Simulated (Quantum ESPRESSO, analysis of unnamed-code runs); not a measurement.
Computed results, one entry a study. Some values are withheld and marked by numbers in brackets.

### Si (Fd-3m):O_i (0), modes by finite differences (Quantum ESPRESSO)

The cell holds 65 atoms: 64 Si and 1 O. Its edges and angles: a = 10.801 Å, b = 10.801 Å, c = 10.801 Å, α = 90.0°, β = 90.0°, γ = 90.0°. It derives from Si. Nearest the centre at fractional (0.438, 0.438, 0.562): O65 at 0.45 Å, Si57 at 1.58 Å, Si16 at 1.58 Å, Si23 at 2.99 Å, Si27 at 2.99 Å, Si61 at 3.06 Å, Si12 at 3.06 Å, Si38 at 3.13 Å.

```yaml
method: Quantum ESPRESSO plane-wave DFT, LDA, GBRV 1.5 LDA potentials; relaxation of all atoms of a defect supercell at fixed charge in a uniform background (and 2 further levels or steps)
program: Quantum ESPRESSO 7.5 and analysis of the unnamed code runs 0.2.0
settings_of_one_run: cutoff 612.256 eV, 139 bands, potential files Si: si_lda_v1.uspp.F.UPF, O: o_lda_v1.2.uspp.F.UPF, valence Si: 4.0, O: 6.0 e, potential kinds Si: us, O: us, LDA form PZ81
cost: 31 runs, 49 min in all on 4 MPI ranks of Arm Neoverse V1, shared host (the runs of this entry)
notes: The program’s warnings: negative rho. Limits: harmonic modes at zero temperature, one cell at the zone centre, and LDA’s own bond lengths, which move frequencies by a few per cent; hydrogen in a bridge or a short hydrogen bond is strongly anharmonic, and modes on the outer displaced atoms depend on the cut.
atoms_displaced: 5
highest_modes: [1]
highest_mode_lies_on: O65, share 0.79
```

**Question.** What are the withheld values?

[1] highest modes (O_i (bond centre)): 1067, 602, 480 (2 modes), 395 cm⁻¹. The highest mode lies at 1067 cm⁻¹, with a share of 0.79 on O65.

[Logs are printed without paths, hosts, clocks, repeated set-up lines and the standing remarks that a program may print on its own settings, such as how far it seeks lower states.]

[Hosts, paths, dates, database ids (printed as entryN), source tags and the programs' standing remarks are cut or masked in the printed files.]
